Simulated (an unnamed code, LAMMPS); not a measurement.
# Molecular dynamics of glassy 61Al2O3-39P2O5 (mol %) (104 atoms), part 2 of 2

How do the atoms of glassy 61Al2O3-39P2O5 (mol %) (104 atoms) move, and what local order do they keep?

unnamed code; Kohn-Sham DFT, PBE, PAW (set soft_2), plane waves.

The cell: 22 Al, 14 P and 68 O. The quench rate of 50 K/ps is orders of magnitude faster than experiment. The starting topology of bonds comes from the classical model. The Brillouin zone is sampled at Γ only, in a cell whose shortest periodic width is 11 Å.

So far. Step 3 (Dynamics at 600 K): Mean square displacement from the first frame to the last: Al 0.14 Å², P 0.093 Å², O 0.22 Å².

## 3. Dynamics at 600 K (continued)

Table of mean square displacement by time lag:

```tsv
time lag (fs)	Al (Å²)	O (Å²)	P (Å²)
1.0	5.7e-5	9.4e-5	4.4e-5
5.0	0.00139	0.00231	0.00105
9.0	0.00432	0.00712	0.00317
13.0	0.00849	0.0138	0.00593
21.0	0.0187	0.0296	0.0116
25.0	0.0239	0.0376	0.0142
29.0	0.0288	0.0455	0.0165
34.0	0.0341	0.0550	0.0193
38.0	0.0377	0.0622	0.0214
42.0	0.0409	0.0691	0.0233
46.0	0.0437	0.0755	0.0252
54.0	0.0494	0.0873	0.0289
58.0	0.0525	0.0931	0.0312
62.0	0.0558	0.0990	0.0339
67.0	0.0602	0.107	0.0377
71.0	0.0638	0.113	0.0408
75.0	0.0674	0.120	0.0438
79.0	0.0710	0.126	0.0465
87.0	0.0776	0.138	0.0514
91.0	0.0806	0.144	0.0539
95.0	0.0834	0.150	0.0565
100.0	0.0869	0.157	0.0597
```

Over the second half of 200 fs the temperature averages 582 K with swings of 56 K r.m.s. The conserved energy stays within 0.11 meV/atom, peak to peak. From first frame to last O has the largest mean square displacement, 0.22 Å² at the end; the farthest move is 1.07 Å. The count of bonds goes from 150 in the first frame to 153 in the last, by one set of cutoffs: 2 pairs passed out of them and 5 came within. The run spans 0.20 ps, too short for its means to be equilibrium values.

## 4. Local order late in the run

The g(r) is a mean over the second half; what follows it is taken at the last frame.

Density 2.78 g/cm³, 12.14 Å³ an atom.

Mean of 14 frames. Pair distribution functions g(r), in bins of 0.2 Å:

```tsv
r (Å)	total	O-O	O-Al	O-P	Al-Al	Al-P	P-P
1.40	0.36	0.00	0.00	2.04	0.00	0.00	0.00
1.60	2.01	0.00	0.89	10.02	0.00	0.00	0.00
1.80	1.95	0.00	6.89	0.24	0.00	0.00	0.00
2.00	0.48	0.00	1.73	0.00	0.00	0.00	0.00
2.20	0.09	0.03	0.28	0.00	0.00	0.00	0.00
2.40	0.68	1.52	0.10	0.00	0.05	0.00	0.00
2.60	1.23	2.71	0.11	0.03	0.55	0.00	0.00
2.80	0.93	1.81	0.14	0.09	1.33	0.61	0.09
3.00	1.03	1.41	0.31	0.19	2.02	3.04	2.42
3.20	0.97	0.78	0.71	0.73	2.41	3.33	0.74
3.40	0.94	0.64	1.01	1.27	2.00	1.28	0.07
3.60	0.92	0.74	1.14	1.42	0.43	0.36	0.00
3.80	1.02	0.71	1.23	1.78	0.53	0.68	0.37
4.00	1.17	0.76	1.68	1.66	0.55	0.66	1.23
4.20	1.17	0.83	1.81	1.20	0.71	0.70	1.74
4.40	1.00	0.83	1.32	0.88	0.83	0.91	1.86
4.60	1.04	1.04	1.03	0.87	1.06	1.49	1.38
4.80	1.07	1.33	0.78	0.78	0.81	1.72	0.72
5.00	1.04	1.38	0.74	0.74	1.23	0.91	0.83
5.20	1.00	1.25	0.72	0.83	1.26	0.96	0.76
```

Bonds by pair of elements; cutoffs follow the first minimum of g(r), held within bounds set by covalent radii, and pairs that aren't listed don't count as bonded:

```tsv
pair A-B	cutoff (Å)	bonds	mean length (Å)	spread (Å)	shortest (Å)	B about A	A about B
O-Al	2.38	97	1.84	0.129	1.62	1.43	4.41
O-P	2.08	56	1.56	0.051	1.48	0.824	4
```

How many atoms have how many bonded neighbours:

```tsv
element	mean	1	2	3	4	5	6
Al	4.41	0	0	0	14	7	1
O	2.25	1	49	18	0	0	0
P	4	0	0	0	14	0	0
```

Bond angles, per cent of each kind in bins of 5°:

```tsv
angle (°)	O-Al-O	O-P-O	Al-O-P	Al-O-Al
65–70	0.6	0.0	0.0	0.0
70–75	1.8	0.0	0.0	0.0
75–80	5.3	0.0	0.0	0.0
80–85	5.3	0.0	0.0	0.0
85–90	5.3	0.0	0.0	2.1
90–95	7.1	0.0	0.0	14.6
95–100	13.6	7.1	0.0	10.4
100–105	18.3	17.9	0.0	0.0
105–110	7.1	28.6	0.0	8.3
110–115	8.3	29.8	4.1	12.5
115–120	7.1	13.1	6.1	8.3
120–125	4.1	3.6	4.1	12.5
125–130	3.5	0.0	16.3	8.3
130–135	1.8	0.0	20.4	8.3
135–140	1.2	0.0	10.2	4.2
140–145	1.2	0.0	12.2	4.2
145–150	0.6	0.0	12.2	2.1
150–155	3.5	0.0	6.1	0.0
155–160	0.6	0.0	2.0	2.1
160–165	1.2	0.0	2.0	2.1
165–170	1.2	0.0	2.0	0.0
170–175	0.6	0.0	2.0	0.0
175–180	0.6	0.0	0.0	0.0
```

Bond angles (no mean is given where the spread exceeds 20°):

```tsv
angle	count	mean (°)	spread (°)
O-Al-O	169	-	-
O-P-O	84	109	5.8
Al-O-P	49	137	13
Al-O-Al	48	116	18.3
P-O-P	6	139	15
```

Oxygen atoms by the number of network formers (Si, P, Ge, B, Al, As, Ga) bound to them:

```tsv
network formers bound to O	O atoms	per cent
0	0	0
1	1	1.5
2	49	72.1
3	18	26.5
```

Network units: each former by its oxygen neighbours and how many of them bridge to another former:

```tsv
former	O neighbours	bridging O	atoms
P	4	3	1
P	4	4	13
Al	4	4	14
Al	5	5	7
Al	6	6	1
```

Bond length by coordination (bonds to H left out):

```tsv
element	coordination	atoms	mean bond length (Å)
Al	4	14	1.79
Al	5	7	1.91
Al	6	1	1.97
O	1	1	1.48
O	2	49	1.67
O	3	18	1.87
```

Rings of the network by King's shortest-path rule, up to 12 atoms, one path for each pair of neighbours; H, halogens, alkali and alkaline-earth atoms are left out, and the last column divides by all other atoms, bonded or not:

```tsv
ring size (atoms)	rings	per network atom
4	8	0.077
6	11	0.106
8	26	0.25
10	30	0.288
12	30	0.288
```

For some of the pairs, g(r) has its first main peak near 2.5 Å (O-O), 1.8 Å (O-Al), 1.5 Å (O-P), 3.1 Å (Al-Al), 3.1 Å (Al-P) and 3.0 Å (P-P). By these cutoffs 64 % of Al atoms have 4, 72 % of O atoms have 2 and all P atoms have 4 bonded neighbours. 72 % of the oxygens bridge two formers (P and Al) and 2 % are non-bridging; 26 % join three. The commonest Al unit has 4 oxygens, 4 of them shared with other formers (14 of 22 atoms). Rings of 10 and 12 atoms are the most common (29 % each of those counted); sizes run from 4 to 12, where the search stops.

## 5. Single point at the last frame

The last frame is solved once more, with the analyses that the dynamics left out.

input.yaml

```yaml
crystal:
  lattice:
    - [10.80682, 0.0, 0.0]
    - [0.0, 10.80682, 0.0]
    - [0.0, 0.0, 10.80682]
  atoms:
    - { symbol: Al, position: [0.18251, 0.12522, 0.24488] }
    - { symbol: Al, position: [0.91163, 0.96767, 0.90029] }
    - { symbol: Al, position: [0.55786, 0.46514, 0.00549] }
    - { symbol: Al, position: [0.00375, 0.83123, 0.16205] }
    - { symbol: Al, position: [0.39827, 0.91578, 0.85087] }
    - { symbol: Al, position: [0.43782, 0.19169, 0.82493] }
    - { symbol: Al, position: [0.44901, 0.83594, 0.43886] }
    - { symbol: Al, position: [0.62586, 0.0045, 0.45935] }
    - { symbol: Al, position: [0.47146, 0.5516, 0.47722] }
    - { symbol: Al, position: [0.92537, 0.99045, 0.37013] }
    - { symbol: Al, position: [0.89598, 0.25001, 0.24573] }
    - { symbol: Al, position: [0.06758, 0.13226, 0.57764] }
    - { symbol: Al, position: [0.03757, 0.7968, 0.69559] }
    - { symbol: Al, position: [0.65837, 0.76454, 0.80033] }
    - { symbol: Al, position: [0.84821, 0.96449, 0.65956] }
    - { symbol: Al, position: [0.7553, 0.74408, 0.56854] }
    - { symbol: Al, position: [0.54049, 0.76368, 0.05961] }
    - { symbol: Al, position: [0.347, 0.07221, 0.58914] }
    - { symbol: Al, position: [0.86198, 0.42497, 0.71643] }
    - { symbol: Al, position: [0.91607, 0.50374, 0.15241] }
    - { symbol: Al, position: [0.31648, 0.57669, 0.08442] }
    - { symbol: Al, position: [0.7002, 0.90016, 0.2458] }
    - { symbol: P, position: [0.25087, 0.68028, 0.80305] }
    - { symbol: P, position: [0.17352, 0.81982, 0.44781] }
    - { symbol: P, position: [0.59199, 0.25334, 0.19682] }
    - { symbol: P, position: [0.99628, 0.3741, 0.46683] }
    - { symbol: P, position: [0.38758, 0.28051, 0.39206] }
    - { symbol: P, position: [0.68669, 0.20901, 0.66423] }
    - { symbol: P, position: [0.79085, 0.57054, 0.94389] }
    - { symbol: P, position: [0.28575, 0.89569, 0.10773] }
    - { symbol: P, position: [0.40871, 0.45941, 0.73532] }
    - { symbol: P, position: [0.12909, 0.59063, 0.31754] }
    - { symbol: P, position: [0.69413, 0.61793, 0.30437] }
    - { symbol: P, position: [0.24223, 0.2878, 0.01864] }
    - { symbol: P, position: [0.03295, 0.23089, 0.84649] }
    - { symbol: P, position: [0.62463, 0.04332, 0.02981] }
    - { symbol: O, position: [0.57591, 0.54825, 0.34662] }
    - { symbol: O, position: [0.27528, 0.23971, 0.31409] }
    - { symbol: O, position: [0.96334, 0.85852, 0.0133] }
    - { symbol: O, position: [0.51816, 0.80453, 0.89923] }
    - { symbol: O, position: [0.48554, 0.59495, 0.07024] }
    - { symbol: O, position: [0.31433, 0.79693, 0.75139] }
    - { symbol: O, position: [0.69349, 0.67585, 0.94675] }
    - { symbol: O, position: [0.16749, 0.82289, 0.14306] }
    - { symbol: O, position: [0.06326, 0.86721, 0.3676] }
    - { symbol: O, position: [0.49386, 0.47829, 0.84938] }
    - { symbol: O, position: [0.01341, 0.12884, 0.2712] }
    - { symbol: O, position: [0.78178, 0.89395, 0.80252] }
    - { symbol: O, position: [0.89083, 0.32189, 0.39342] }
    - { symbol: O, position: [0.2862, 0.00382, 0.20207] }
    - { symbol: O, position: [0.1563, 0.66628, 0.44115] }
    - { symbol: O, position: [0.28169, 0.93232, 0.97074] }
    - { symbol: O, position: [0.24392, 0.57305, 0.23587] }
    - { symbol: O, position: [0.42618, 0.69189, 0.50651] }
    - { symbol: O, position: [0.02325, 0.63152, 0.223] }
    - { symbol: O, position: [0.99223, 0.94031, 0.75295] }
    - { symbol: O, position: [0.39456, 0.21264, 0.51478] }
    - { symbol: O, position: [0.5681, 0.89403, 0.34608] }
    - { symbol: O, position: [0.91014, 0.59021, 0.01672] }
    - { symbol: O, position: [0.87401, 0.88737, 0.2538] }
    - { symbol: O, position: [0.37819, 0.05238, 0.75235] }
    - { symbol: O, position: [0.07136, 0.47955, 0.38204] }
    - { symbol: O, position: [0.5379, 0.35294, 0.1181] }
    - { symbol: O, position: [0.19824, 0.05587, 0.53483] }
    - { symbol: O, position: [0.93139, 0.32441, 0.82305] }
    - { symbol: O, position: [0.78841, 0.12244, 0.7187] }
    - { symbol: O, position: [0.7262, 0.44517, 0.97472] }
    - { symbol: O, position: [0.73882, 0.04272, 0.33416] }
    - { symbol: O, position: [0.78229, 0.52528, 0.24269] }
    - { symbol: O, position: [0.97825, 0.35639, 0.15927] }
    - { symbol: O, position: [0.76017, 0.67158, 0.41762] }
    - { symbol: O, position: [0.37557, 0.42424, 0.40189] }
    - { symbol: O, position: [0.49078, 0.48282, 0.61704] }
    - { symbol: O, position: [0.52755, 0.24941, 0.32839] }
    - { symbol: O, position: [0.16693, 0.83181, 0.59004] }
    - { symbol: O, position: [0.36757, 0.24073, 0.96524] }
    - { symbol: O, position: [0.11594, 0.67912, 0.76785] }
    - { symbol: O, position: [0.2616, 0.65436, 0.93884] }
    [... 20 atom lines left out ...]
    - { symbol: O, position: [0.7389, 0.34153, 0.64149] }
    - { symbol: O, position: [0.90894, 0.74811, 0.62072] }
    - { symbol: O, position: [0.59077, 0.21036, 0.77399] }
    - { symbol: O, position: [0.40144, 0.81002, 0.12984] }
    - { symbol: O, position: [0.55501, 0.12165, 0.14107] }
    - { symbol: O, position: [0.14818, 0.30479, 0.91015] }
kpoints:
  mp_grid: { grid: [1, 1, 1] }
hamiltonian:
  xc: pbe
scf:
  occupations: { method: fixed }
output:
  forces: true
  stress: true
  populations: true
  dos:
    method: { smearing: { sigma: 0.08 } }
    de: 0.1
    projected: { site_lists: { Al: [Al], O: [O], P: [P] } }
  eigenvalues: true
  write_density: true
  write_potential: true
  volumetric_format: npy
```

Run with:

```console
> dft run input.yaml --threads 4 --pin off --max-ram 8192MiB --backend cpu --events-out ev --progress --plain --runs-dir out
```

Numbers of over 12 decimals in the logs are rounded to 6 here.

Output:

```text
[...]
Crystal: 104 atoms, lattice volume = 1262.100 Å³
Basis set: ecut = 420 eV, 24837 PW (Γ), exchange–correlation on 150×150×150 points (8 copies of the dense FFT grid, shifted against one another)
Bands: 376, of which v1, the nominal top of the filled ones, is band 272 counted from 1 (271 counted from 0)
Symmetry: 1 space group operations
[...]
k-points: 1
[...]
SCF iter   1: F=—  HF=-61077.242355 eV  |F-HF|=—  |Δ(HF+E_count)|=         —  Δρ=2.53e-3  dr2=7.84e-2  ethr=1.77e-3  ⟨swp⟩=5.0  Hψ=1512  notcnv=0  defer=102
[...]
SCF iter   9: F=-61077.253257 eV  HF=-61077.253257 eV  |F-HF|=2.57e-8  |Δ(HF+E_count)|=   1.07e-7  Δρ=1.87e-6  dr2=4.42e-8  ethr=1.84e-11  ⟨swp⟩=27.0  Hψ=4415  notcnv=0
SCF 1 converged in 9 iterations: F = -61077.253257 eV  dr2 = 4.42e-8
[...]
SCF converged after 9 iterations
Free energy (F): -61077.253257 eV
[...]
Internal energy: -61077.253257 eV  (E = F + TS)
E sigma→0 (E₀):  -61077.253257 eV
Fermi energy:    4.301554 eV
[...]
--- Forces (eV/Å), atoms counted from 1 ---
  atom   1  Al    -0.39261597     0.26761318     0.10666186
  atom   2  Al    -0.18912008    -0.48294718     0.82076596
  atom   3  Al     0.55322407     0.22370606    -1.78043062
  atom   4  Al    -0.18300733    -0.72080877     0.08006602
  atom   5  Al     0.04859591    -0.05816713    -0.18784006
  atom   6  Al     0.51000205    -0.31061883    -0.41174464
  atom   7  Al    -0.55587511    -1.52482064     0.37719249
  atom   8  Al    -0.76500692     2.41984886     0.57085621
  atom   9  Al    -0.00707394    -1.96229009    -1.75224797
  atom  10  Al    -0.47799921     1.35629575     0.21248864
  atom  11  Al     0.01505369    -0.32713230    -0.80040738
  atom  12  Al     0.64623974    -1.57342006     0.19716156
  atom  13  Al     0.69836895     0.37119330    -1.17000331
  atom  14  Al     0.22412225     1.76575428     1.73661958
[...]
atom 103  O      0.48388785     0.34522158    -0.05972931
  atom 104  O     -1.32498429    -0.07638326    -1.18256545
  max |Σ_I F_I| component: 1.18e-4 eV/Å
--- Stress (GPa, compression-positive) ---
       -1.667140      -0.403334       1.465139
       -0.403330       0.716657       0.323873
        1.465142       0.323886       2.194478
  P = ⅓ Tr σ = 0.4147 GPa (4.147 kbar)
--- Band table (eV) ---
[...]
--- Löwdin populations: 104 sites ---
  site symbol       q [e]
     0     Al      1.6091
     1     Al      1.6774
     2     Al      1.6210
[...]
103      O      6.7175
  spilling = 0.013435 (of n_electrons = 544.000000)
```

Wall time 11 s (4 threads of Intel Xeon 6975P-C (Granite Rapids), shared host); peak memory 1.7 GiB.

The run gave:

```yaml
free_energy: -61077.2533 eV
free_energy_per_atom: -587.2813 eV/atom
scf_cycles: 9
pressure: 0.4147 GPa
r_m_s_force_component: 1.096 eV/Å
longest_force: 4.046 eV/Å
fermi_energy: 4.302 eV
spacing_of_highest_filled_and_lowest_empty_level: 3.438 eV
spilling_of_the_projection: 0.01344
```

Neighbours are counted within 2.38 Å (O-Al), 2.08 Å (O-P), the cutoffs taken from the dynamics.

Length of the force by element and coordination:

```tsv
element	coordination	atoms	mean length of the force (eV/Å)	spread	least	most
Al	all	22	1.46	0.631	0.203	2.63
Al	4	14	1.51	0.570	0.487	2.63
Al	5	7	1.32	0.752	0.203	2.60
Al	6	1	1.72	0	1.72	1.72
O	all	68	1.58	0.85	0.446	4.05
O	1	1	0.446	0	0.446	0.446
O	2	49	1.60	0.871	0.473	4.05
O	3	18	1.57	0.769	0.701	3.18
P	all	14	2.52	0.956	1.21	4.00
```

Löwdin charges by element and coordination (they lack the spilled electrons, 0.070 e an atom on average):

```tsv
element	coordination	atoms	mean charge (e)	spread	least	most
Al	all	22	1.35	0.0353	1.27	1.41
Al	4	14	1.37	0.0274	1.32	1.41
Al	5	7	1.32	0.0253	1.27	1.35
Al	6	1	1.33	0	1.33	1.33
O	all	68	-0.783	0.0529	-0.902	-0.656
O	1	1	-0.720	0	-0.720	-0.720
O	2	49	-0.773	0.0501	-0.902	-0.656
O	3	18	-0.814	0.048	-0.876	-0.735
P	all	14	2.20	0.0265	2.15	2.26
```

Density of states as counts of states in windows of 1 eV (from the Fermi level), total and the larger projections:

```tsv
from (eV)	to (eV)	total	O p
-10	-9	10.7	6.7
-9	-8	14.9	10.0
-8	-7	28.0	19.9
-7	-6	31.3	22.8
-6	-5	31.5	24.6
-5	-4	59.0	50.0
-4	-3	61.7	55.2
-3	-2	69.3	64.6
-2	-1	59.3	56.2
-1	0	28.0	26.6
0	1	1.9	1.8
1	3	0.0	0.0
3	4	2.0	0.1
4	5	4.0	0.6
```

The curve was stored every 0.10 eV, coarse against its broadening of 0.08 eV, so these counts are rough.

With fixed occupations the program's Fermi level is the highest filled level; weight inside the gap is the broadening of levels at its edges.

Between -23 and -10 eV lie 148 more states.

The levels nearest the highest filled one (over half full), pooled over k-points and spins:

```tsv
level less the highest filled one (eV)	occupation
-0.492	2
-0.378	2
-0.303	2
-0.178	2
-0.0656	2
0	2
3.44	0
4.67	0
4.84	0
5.14	0
5.24	0
5.31	0
```

Electrostatic potential energy in the ac plane at fractional y = 0.056, with atoms of Al and P and O within 0.2 Å of it. With pseudopotentials it is smooth inside the atoms' cores, unlike the true potential.

Ten even steps from '0' (-35 eV) to '9' (11 eV), each cell a mean:
```
999999999999996213225412798888
999999999999982003788988987778
999999999999985127999999987778
999999999998888899999999988888
999999999963489999999999999899
999999999710069999999999999999
999999999830179999999997788899
999999998766799999999998777899
877899987555689999999998877888
766786576676579999999999888757
766750025565589998888999996101
788861037766799987556899997101
899997689989999975555799998657
899999999999999975456899987667
889999999999999987677546986556
889988889999999999896101786556
888876688999999999998203888777
888754567899999999999889999888
998765564599999999999999999999
999877775699999988999999999999
999988899999999876778999999999
999999999999999875225899999999
999999999999999861001556999999
999999999999999860000101699999
```
Columns run along a (10.8 Å; values clipped at the 3rd and 97th percentile), rows up along c (10.8 Å). Atoms in or near the plane, at fractional coordinates: Al at (0.35, 0.59), P at (0.62, 0.03), O at (0.38, 0.75), O at (0.20, 0.53), O at (0.74, 0.33), O at (0.52, 0.93), O at (0.94, 0.53).

Valence density in the ac plane at fractional y = 0.056, with atoms of Al and P and O within 0.2 Å of it. It is the smooth field of the valence electrons, not physical close to the nuclei.

Ten steps, logarithmic in the rise over the least value, from '0' (0.0 e/Å³) to '9' (6.7 e/Å³), each cell a mean:
```
321000001100146887545788532344
421000000001258997433454322355
321000000011246886311111112344
210000000234333443100001111222
110000002467753211000112221111
111000002589963100000234432111
111000012589853100001246543111
111111112356531000001245542211
211223332223321000011123332332
422356754211222111121111224665
532479985312343222232111136898
532469985322344322232110136898
321246653211233222222211124665
211112221000111111123333222333
211000000000000001135776432222
332110000000000001136898532223
543211122110000000135898532234
543212345431000000113554311234
332212467642000122211221100123
111112456642001344321100000001
000001234431002456432111000000
000000111110001355544333200000
000000000000001344335676420000
110000001000013455336898631122
```
Columns run along a (10.8 Å), rows up along c (10.8 Å). Atoms in or near the plane, at fractional coordinates: Al at (0.35, 0.59), P at (0.62, 0.03), O at (0.38, 0.75), O at (0.20, 0.53), O at (0.74, 0.33), O at (0.52, 0.93), O at (0.94, 0.53).

Mean Löwdin charges: Al +1.35, O -0.78, P +2.20 e (they miss 1.3 % of the electrons, so they add up to more than the cell's charge).

Local excerpt of 14 atoms (numbers count through the whole input) about O96, which has 1 bonded neighbour where the commonest count for O is 2; x, y, z are measured from there.

```tsv
atom	x	y	z	distance (Å)	bonds	Löwdin charge (e)	Fx	Fy	Fz (eV/Å)
O96	0.00	0.00	0.00	0.00	1	-0.72	0.44	0.05	0.04
P36	-1.37	-0.45	0.32	1.47	4	2.15	-2.30	1.36	-2.39
Al2	1.73	-1.26	-1.08	2.40	4	1.32	-0.19	-0.48	0.82
O95	-1.32	-1.84	0.99	2.47	3	-0.76	-0.04	-0.98	0.28
O79	2.38	0.52	-0.71	2.54	2	-0.74	1.79	-0.01	-1.39
O103	-2.12	0.40	1.52	2.64	2	-0.71	0.48	0.35	-0.06
O86	-2.51	-0.40	-0.80	2.66	3	-0.73	1.19	-0.59	1.79
O48	0.33	-2.06	-2.13	2.99	3	-0.83	-1.69	-1.25	0.78
O85	-0.25	1.97	2.24	2.99	2	-0.75	1.63	-0.20	0.39
O66	0.40	0.41	-3.04	3.09	2	-0.79	0.64	-0.54	-1.18
P25	-1.72	1.82	2.13	3.29	4	2.26	0.24	-1.21	0.87
O101	-1.73	1.36	-2.44	3.29	2	-0.81	-0.23	1.15	-0.61
O39	2.29	-2.44	0.14	3.35	2	-0.88	-0.92	1.30	-1.01
Al22	-0.55	-1.99	2.66	3.37	5	1.33	1.04	0.22	1.29
```

The column of bonds counts only the pairs O-Al within 2.38 Å, O-P within 2.08 Å; other neighbours, such as metal atoms beside each other in a compound, aren't counted, and periodic images can show an atom twice.

## 6. Summary of results

```yaml
mean_temperature_second_half: 582.2 K
temperature_swing_second_half: 56.29 K
slope_of_the_conserved_energy_against_time_by_least_squares: -0.1928 meV/atom/ps
free_energy_per_atom: -587.2813 eV/atom
pressure: 0.4147 GPa
r_m_s_force_component: 1.096 eV/Å
spacing_of_highest_filled_and_lowest_empty_level: 3.438 eV
wall_time_of_the_2_dft_runs: 12 min
```

Over the second half of 200 fs the temperature averages 582 K with swings of 56 K r.m.s. The conserved energy stays within 0.11 meV/atom, peak to peak. The count of bonds goes from 150 in the first frame to 153 in the last, by one set of cutoffs: 2 pairs passed out of them and 5 came within. The run spans 0.20 ps, too short for its means to be equilibrium values. With the cutoffs above, 64 % of Al atoms have 4, 72 % of O atoms have 2 and all P atoms have 4 bonded neighbours. 72 % of the oxygens bridge two formers (P and Al) and 2 % are non-bridging; 26 % join three. Filled and empty levels are parted by 3.44 eV (at Γ alone); a semilocal functional tends to put such gaps too low. In a disordered cell it changes from sample to sample, and tail or defect levels can set it.

What to keep in mind: The network of bonds at the start is that of the classical potential that made the cell; in DFT 2 of its 150 bonded pairs passed out of the cutoffs and 5 came within them. The stress is far from hydrostatic: its diagonal is -1.7, 0.7, 2.2 GPa, compression counted positive. The pressure of a single frame lacks the kinetic term, about 0.66 GPa here.

[Logs are printed without paths, hosts, clocks, repeated set-up lines and the standing remarks that a program may print on its own settings, such as how far it seeks lower states.]

[Hosts, paths, dates, database ids (printed as entryN), source tags and the programs' standing remarks are cut or masked in the printed files.]
